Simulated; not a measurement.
# Molecular dynamics of graphene zigzag nanoribbon, H-capped, B on C sites (72 atoms), part 2 of 2

Wanted: a short trajectory of graphene zigzag nanoribbon, H-capped, B on C sites (72 atoms) with its pair distributions.

Kohn-Sham DFT, PBE+D3(BJ), PAW (set soft_2), plane waves.

The cell: 43 C, 5 B and 24 H. The main run has no spin polarisation. The Brillouin zone is sampled at Γ only, in a cell whose periodic width is 30 Å.

So far. Step 2 (Dynamics at 600 K): Over the second half of 36 fs the temperature averages 618 K, rising from about 554 to 677 K (means over the first and last quarter of that half). The conserved energy stays within 0.14 meV/atom, peak to peak. From first frame to last H has the largest mean square displacement, 0.12 Å² at the end; the farthest move is 0.82 Å. The run spans 0.04 ps, too short for its means to be equilibrium values.

## 4. Single point at the last frame

The last frame is solved once more, with the analyses that the dynamics left out.

Contents of input.yaml:

```yaml
crystal:
  lattice:
    - [29.52, 0.0, 0.0]
    - [0.0, 15.02056, 0.0]
    - [0.0, 0.0, 10.0]
  atoms:
    - { symbol: C, position: [0.99855, 0.46135, 0.50841] }
    - { symbol: C, position: [0.04232, 0.41607, 0.50616] }
    - { symbol: C, position: [0.03725, 0.61038, 0.49242] }
    - { symbol: C, position: [0.99811, 0.56287, 0.50771] }
    [... 62 atom lines left out ...]
    - { symbol: H, position: [0.78668, 0.32774, 0.51384] }
    - { symbol: H, position: [0.79387, 0.66133, 0.46414] }
    - { symbol: H, position: [0.87746, 0.32872, 0.49327] }
    - { symbol: H, position: [0.86743, 0.66625, 0.48955] }
    - { symbol: H, position: [0.9663, 0.34338, 0.54868] }
    - { symbol: H, position: [0.95033, 0.67471, 0.50571] }
kpoints:
  mp_grid: { grid: [1, 1, 1] }
hamiltonian:
  xc: pbe
  dispersion: d3bj
scf:
  occupations: { method: gaussian, width: 0.025 }
output:
  forces: true
  populations: true
  dos:
    method: { smearing: { sigma: 0.08 } }
    de: 0.1
    projected:
      site_lists:
        B: [B]
        C: [C]
        H: [H]
        sheet: [0, 1, 2, 3, 4, 5, 6, 7, 8, 9, 10, 11, 12, 13, 14, 15, 16, 17, 18, 19, 20, 21, 22, 23, 24, 25, 26, 27, 28, 29, 30, 31, 32, 33, 34, 35, 36, 37, 38, 39, 40, 41, 42, 43, 44, 45, 46, 47]
        hydrogen: [48, 49, 50, 51, 52, 53, 54, 55, 56, 57, 58, 59, 60, 61, 62, 63, 64, 65, 66, 67, 68, 69, 70, 71]
  eigenvalues: true
  write_density: true
  write_potential: true
  volumetric_format: npy
  elf: true
```

Launch:

```sh
$ dft run input.yaml --threads 4 --pin off --max-ram 8192MiB --backend cpu --events-out ev --progress --plain --runs-dir out
```

Numbers of over 12 decimals in the logs are rounded to 6 here.

Output:

```text
[...]
Crystal: 72 atoms, lattice volume = 4434.069 Å³
Basis set: ecut = 420 eV, 86621 PW (Γ), exchange–correlation on 400×216×144 points (8 copies of the dense FFT grid, shifted against one another)
Bands: 178, of which v1, the nominal top of the filled ones, is band 106 counted from 1 (105 counted from 0)
Symmetry: 1 space group operations
[...]
k-points: 1
[...]
SCF iter   1: F=—  HF=-11942.173899 eV  |F-HF|=—  |Δ(HF+E_count)|=         —  Δρ=4.49e-3  dr2=2.41e0  ethr=1.77e-3  ⟨swp⟩=7.0  Hψ=919  notcnv=0  defer=51
[...]
SCF iter  29: F=-11941.875884 eV  HF=-11941.875884 eV  |F-HF|=1.50e-7  |Δ(HF+E_count)|=   1.25e-7  Δρ=9.08e-7  dr2=7.85e-8  ethr=4.74e-11  ⟨swp⟩=34.0  Hψ=2320  notcnv=0
SCF 1 converged in 29 iterations: F = -11941.875884 eV  dr2 = 7.85e-8
[...]
WARN: The output density's exchange-correlation potential varies sharply where the density is thin. Do not read a vacuum level from v_tot or v_xc, or from such a field of the output density. On a cell that repeats whose density bears no net charge and no dipole along the vacuum's axis use v_es (v_loc + v_h of the components); [...]
SCF converged after 29 iterations
Free energy (F): -11941.875884 eV
[...]
Internal energy: -11941.854982 eV  (E = F + TS)
E sigma→0 (E₀):  -11941.865433 eV
Entropy (-TS):   -0.020902 eV (-0.290 meV/atom)
Fermi energy:    -3.311537 eV
[...]
--- Forces (eV/Å), atoms counted from 1 ---
  atom   1  C      2.22114394     1.97282123     0.33260679
  atom   2  C     -2.13199369     0.45340565     0.13924251
  atom   3  C      0.44826314     2.39046398     0.76793542
  atom   4  C     -0.53339486    -2.46520051    -0.96133301
  atom   5  C     -0.01147605     1.62083139     0.52911575
  atom   6  C     -1.45098651    -1.68102557    -0.54031617
  atom   7  C      3.76790249     3.29369161    -0.88635499
  atom   8  B     -1.49263469    -4.09958788    -0.22730957
  atom   9  C      1.31239359     0.97873846    -0.26888817
  atom  10  C     -1.48531762    -0.73750290    -0.52343276
  atom  11  C      0.37652097    -0.10126595     0.35260398
  atom  12  C     -0.17849688     0.69035552     0.23127209
  atom  13  C     -1.05853285     1.27969637     1.27246541
  atom  14  C      2.63278582    -2.83727511    -0.02110707
[...]
atom  71  H     -0.67159787     0.41831338    -0.49182147
  atom  72  H      0.36676794    -0.87082560    -0.11442138
  max |Σ_I F_I| component: 8.14e-5 eV/Å
--- Band table (eV) ---
[...]
--- Löwdin populations: 72 sites ---
  site symbol       q [e]
     0      C      3.9496
     1      C      4.0945
     2      C      4.1937
[...]
71      H      0.8083
  spilling = 0.012906 (of n_electrons = 211.000000)
```

The job ended after 51 s (4 threads of Arm Neoverse V2, shared host; peak memory 3.1 GiB).

The program notes that the exchange-correlation potential is rough where the density is thin.

Read from the output:

* free energy: -11941.8759 eV
* free energy per atom: -165.8594 eV/atom
* SCF cycles: 29
* r.m.s. force component: 1.375 eV/Å
* longest force: 5.082 eV/Å
* Fermi energy: -3.312 eV
* levels partly filled by over 2 per cent: 2
* spilling of the projection: 0.01291

Length of the force by element:

```csv
element,coordination,atoms,mean length of the force (eV/Å),spread,least,most
B,all,5,3.74,1.18,1.55,4.75
C,all,43,2.36,1.04,0.526,5.08
H,all,24,1.25,0.608,0.326,2.44
```

Löwdin charges by element (they lack the spilled electrons, 0.038 e an atom on average):

```csv
element,coordination,atoms,mean charge (e),spread,least,most
B,all,5,0.0552,0.0353,0.0025,0.0915
C,all,43,-0.0378,0.0797,-0.194,0.0876
H,all,24,0.170,0.0529,-0.0206,0.212
```

By region:

```csv
region,atoms,mean length of the force (eV/Å)
sheet,48,2.5
hydrogen,24,1.25
```

Density of states as counts of states in windows of 1 eV (from the Fermi level), total and the larger projections:

```csv
from (eV),to (eV),total,sheet,C p,H s,hydrogen,B p,C s
-14,-13,6.3,5.9,2.7,0.3,0.3,0.1,3.0
-13,-12,7.8,7.3,3.3,0.4,0.4,0.2,3.4
-12,-11,4.3,4.0,2.0,0.2,0.2,0.2,1.7
-11,-10,11.9,10.3,6.8,1.4,1.4,0.2,3.1
-10,-9,9.1,8.1,5.5,0.8,0.8,0.3,2.0
-9,-8,11.0,9.8,7.7,1.1,1.1,0.3,1.4
-8,-7,11.8,10.0,8.1,1.6,1.6,0.3,1.2
-7,-6,20.8,17.3,15.1,3.1,3.1,0.4,1.3
-6,-5,25.2,21.6,20.0,3.1,3.1,0.5,0.6
-5,-4,18.2,16.2,14.8,1.8,1.8,0.8,0.3
-4,-3,19.2,17.5,15.7,1.6,1.6,1.4,0.2
-3,-2,18.6,16.4,12.4,2.1,2.1,3.5,0.4
-2,-1,7.9,7.3,5.9,0.5,0.5,1.3,0.1
-1,0,4.8,4.7,3.8,0.1,0.1,0.8,0.0
0,1,6.3,6.3,5.6,0.0,0.0,0.7,0.0
1,2,5.1,5.0,4.3,0.0,0.0,0.7,0.0
2,3,6.0,5.8,5.1,0.0,0.0,0.6,0.0
3,4,17.2,9.1,8.3,1.3,1.3,0.5,0.3
4,5,29.5,8.7,6.3,2.8,2.8,1.6,0.8
```

The curve was stored every 0.10 eV, coarse against its broadening of 0.08 eV, so these counts are rough.

Between -19 and -14 eV lie 34 more states.

The levels nearest the highest filled one (over half full), pooled over k-points and spins:

```csv
level less the highest filled one (eV),occupation
-1.18,2
-0.993,2
-0.701,2
-0.498,2
-0.342,2
0,2
0.612,0.735
0.626,0.265
0.924,0
1.56,0
1.79,0
2.14,0
```

ELF in the ab plane at fractional z = 0.502, with atoms of C and B and H within 0.2 Å of it. It is the smooth field of the valence electrons, not physical close to the nuclei.

Ten even steps from '0' (0.00 × 1e-1) to '9' (9.98 × 1e-1), each cell a mean:
```
00000000000000000000000000000000000000000000
00000000000000000000000000000000000000000000
00000000000000000000000000000000000000000000
00000000000000000000000000000000000000000000
01221000012310000000000000000011000000000000
15886100168851000100003541000477300024300014
29999400499982016851028997103899820289940169
28999400499982069993039999304999930499971289
26767523577861169983038997303788730489951179
58538835871575574366467337737833764652564574
26546512665772486587258568504866743774784487
86202688620367642146664224666411577531366652
36645644652465553246664225667423655532466652
48735855873784586487368568527747834864873586
24666533654653465465457446546535644654654673
05999501799940279982016997204899601799820366
04999401899950289982018999304999701799811799
01464100589720048840005886101688300375103999
00000000133200001100001331000122000000003899
00000000000000000000000000000000000000002689
00000000000000000000000000000000000000000245
00000000000000000000000000000000000000000000
00000000000000000000000000000000000000000000
00000000000000000000000000000000000000000000
```
Columns run along a (16.0 Å, from fractional 0.00 to 0.54 of the cell), rows up along b (15.0 Å). Atoms in or near the plane, at fractional coordinates: C at (0.04, 0.42), C at (0.04, 0.61), C at (0.08, 0.46), C at (0.12, 0.41), C at (0.13, 0.60), B at (0.08, 0.57), C at (0.17, 0.45), C at (0.21, 0.41), C at (0.21, 0.59), C at (0.17, 0.55), C at (0.25, 0.45), C at (0.29, 0.59), C at (0.25, 0.54), C at (0.33, 0.44) and more.

Valence density in the ab plane at fractional z = 0.502, with atoms of C and B and H within 0.2 Å of it. It is the smooth field of the valence electrons, not physical close to the nuclei.

Ten even steps from '0' (0.0 e/Å³) to '9' (2.1 e/Å³), each cell a mean:
```
00000000000000000000000000000000000000000000
00000000000000000000000000000000000000000000
00000000000000000000000000000000000000000000
00000000000000000000000000000000000000000000
00000000000000000000000000000000000000000000
00000000000000000000000000000000000000000000
00000000000000000000000000000000000000000000
00002541000121000134100015510001420001341000
21124752101573101377310136731013751002684101
63479886445887434689742478875457885335888544
43344458898767889866652455579898678888657888
25531015873112587311245421136742124774112465
58863236874213586311379631247742125773101233
98788799888878988867888997788898789886334433
32237864224786323577533589842348974333334432
10014831002552000134200148610016831001222100
00001210000110000011100013200001210001210000
00000000000000000000000000000000000000000000
00000000000000000000000000000000000000000000
00000000000000000000000000000000000000000000
00000000000000000000000000000000000000000000
00000000000000000000000000000000000000000000
00000000000000000000000000000000000000000000
00000000000000000000000000000000000000000000
```
Columns run along a (16.0 Å, from fractional 0.06 to 0.60 of the cell), rows up along b (15.0 Å). Atoms in or near the plane, at fractional coordinates: C at (0.08, 0.46), C at (0.12, 0.41), C at (0.13, 0.60), B at (0.08, 0.57), C at (0.17, 0.45), C at (0.21, 0.41), C at (0.21, 0.59), C at (0.17, 0.55), C at (0.25, 0.45), C at (0.29, 0.59), C at (0.25, 0.54), C at (0.33, 0.44), C at (0.37, 0.40), C at (0.38, 0.60) and more.

Mean Löwdin charges: B +0.06, C -0.04, H +0.17 e (they miss 1.3 % of the electrons, so they add up to more than the cell's charge). Charges this small depend on the projection, at times even in sign. Within 0.4 eV of the Fermi level the largest share is C p (89 % of the projected weight).

Local excerpt of 8 atoms (numbers count through the whole input) about H61, whose charge lies farthest from its element's mean; x, y, z are measured from there.

```csv
atom,x,y,z,distance (Å),Löwdin charge (e),Fx,Fy,Fz (eV/Å)
H61,0.00,0.00,0.00,0.00,-0.02,0.93,2.25,-0.14
B26,0.34,1.36,0.12,1.41,0.00,-3.02,-3.58,0.76
H59,-2.21,0.57,0.49,2.34,0.21,0.09,-0.91,-0.08
C25,-0.94,2.20,0.29,2.41,-0.05,1.24,1.76,-0.33
B29,1.65,2.07,0.62,2.71,0.03,1.40,4.29,-0.62
C22,-2.18,1.64,0.49,2.77,-0.06,0.14,-0.83,-0.40
H63,3.33,0.64,0.86,3.49,0.19,0.01,-1.08,-0.09
C30,3.06,1.65,0.62,3.53,-0.18,-0.51,-1.54,0.30
```

## 5. What came out

| Quantity | Value |
| --- | --- |
| mean temperature, second half | 618.3 K |
| temperature swing, second half | 46.01 K |
| slope of the conserved energy against time, by least squares | 0.1873 meV/atom/ps |
| free energy per atom | -165.8594 eV/atom |
| r.m.s. force component | 1.375 eV/Å |
| wall time of the 2 DFT runs | 21 min |

**Reading.** Over the second half of 36 fs the temperature averages 618 K, rising from about 554 to 677 K (means over the first and last quarter of that half). The conserved energy stays within 0.14 meV/atom, peak to peak. The run spans 0.04 ps, too short for its means to be equilibrium values. No gap is quoted: the electron count is odd and spin is off, so a level is left part filled.

[Logs are printed without paths, hosts, clocks, repeated set-up lines and the standing remarks that a program may print on its own settings, such as how far it seeks lower states.]

[Hosts, paths, dates, database ids (printed as entryN), source tags and the programs' standing remarks are cut or masked in the printed files.]
